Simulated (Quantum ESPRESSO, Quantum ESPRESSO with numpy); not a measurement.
## TiO2 (invented, CdI2 type): Seebeck coefficient, 300 K against p-type doping, fitted and tested on a withheld row

System: TiO2 (invented, CdI2 type), 1 Ti and 2 O in the cell, space group P-3m1. Cell as run: a = 2.991, b = 2.991, c = 5.497 Å, angles 90.0, 90.0, 120.0°, 3 atoms. From the study “Carriers in TiO2 (invented, CdI2 type)”.

Method: DFT PBE, scalar-relativistic, plane waves, GBRV ultrasoft pseudopotentials (Quantum ESPRESSO 7.5). Settings shared by all rows: cutoff 45 Ry. Semilocal functionals usually give gaps that are too small, and light masses that are too light along with them. The structure was built on a prototype and is not known to exist; its stability against other structures was not tested.

Mean of the diagonal.

The table, with one value held back:

| p-type doping (cm⁻³) | Seebeck coefficient, 300 K (μV/K) |
| --- | --- |
| 1.000e17 | 979.1 |
| 1.000e18 | ? |
| 3.000e18 | 686.0 |
| 1.000e19 | 582.3 |
| 3.000e19 | 487.8 |
| 1.000e20 | 384.7 |
| 3.000e20 | 291.9 |
| 1.000e21 | 193.6 |

Choose a law, fit it, and give the withheld Seebeck coefficient, 300 K (p-type doping = 1.000e18 cm⁻³).

**Law.** For a non-degenerate semiconductor the Seebeck coefficient moves by (k/e) ln 10 = 198 μV/K for each decade of carriers, a straight line in log10 n. Only rows with |S| over 200 μV/K (a picked bound, near the onset of degeneracy) and past any maximum of |S| are used. In symbols, S = c0 + c1 log10 n, with Seebeck coefficient, 300 K in μV/K.

**Fit.** Least squares on 6 rows: the means are 19.0718 for log10 n and 568.633 for the value; the sums about the means are Sxx = 7.65163 and Sxy = -1513.54. So c1 = Sxy/Sxx = -197.807 and c0 = 568.633 − c1 × 19.0718 = 4341.17.

| p-type doping (cm⁻³) | log10 n | computed | fit | computed − fit |
| --- | --- | --- | --- | --- |
| 1.000e17 | 17 | 979.1 | 978.45 | 0.65 |
| 3.000e18 | 18.477 | 686.0 | 686.29 | -0.29 |
| 1.000e19 | 19 | 582.3 | 582.84 | -0.54 |
| 3.000e19 | 19.477 | 487.8 | 488.48 | -0.68 |
| 1.000e20 | 20 | 384.7 | 385.03 | -0.33 |
| 3.000e20 | 20.477 | 291.9 | 290.68 | 1.22 |

The slope is -198 μV/K a decade, 100 % of the non-degenerate 198.

**Prediction.** At p-type doping = 1.000e18 cm⁻³, log10 n = 18, so the law predicts 780.64 μV/K. The computed value is 780.7 μV/K, within one unit of its last digit of the prediction. The row lies between fitted rows, so this is an interpolation. The miss is of the size of the rounding of the printed values.

Wall times in the study that this comes from, which may hold more runs than are used here (Quantum ESPRESSO's pw.x, PBE, TiO2, 3 atoms, cutoff 45 Ry), all on 4 MPI ranks of Arm Neoverse V2, shared host:

| run | k-mesh | dense mesh | runs | wall time |
| --- | --- | --- | --- | --- |
| SCF | 9×9×4 | – | 1 | 4.3 s |
| cell relaxation | 9×9×6 | – | 1 | 1.8 min |
| SCF | 9×9×6 | – | 1 | 12 s |
| states at fixed density | 18×18×8 | 18×18×8 | 1 | 11 s |
| bands at fixed density | – | – | 4 | 1.7 to 11 s each |

Each time is that of one step. Some steps read the files of earlier runs, which need not all be listed here.

[Hosts, paths, dates, database ids (printed as entryN), source tags and the programs' standing remarks are cut or masked in the printed files.]
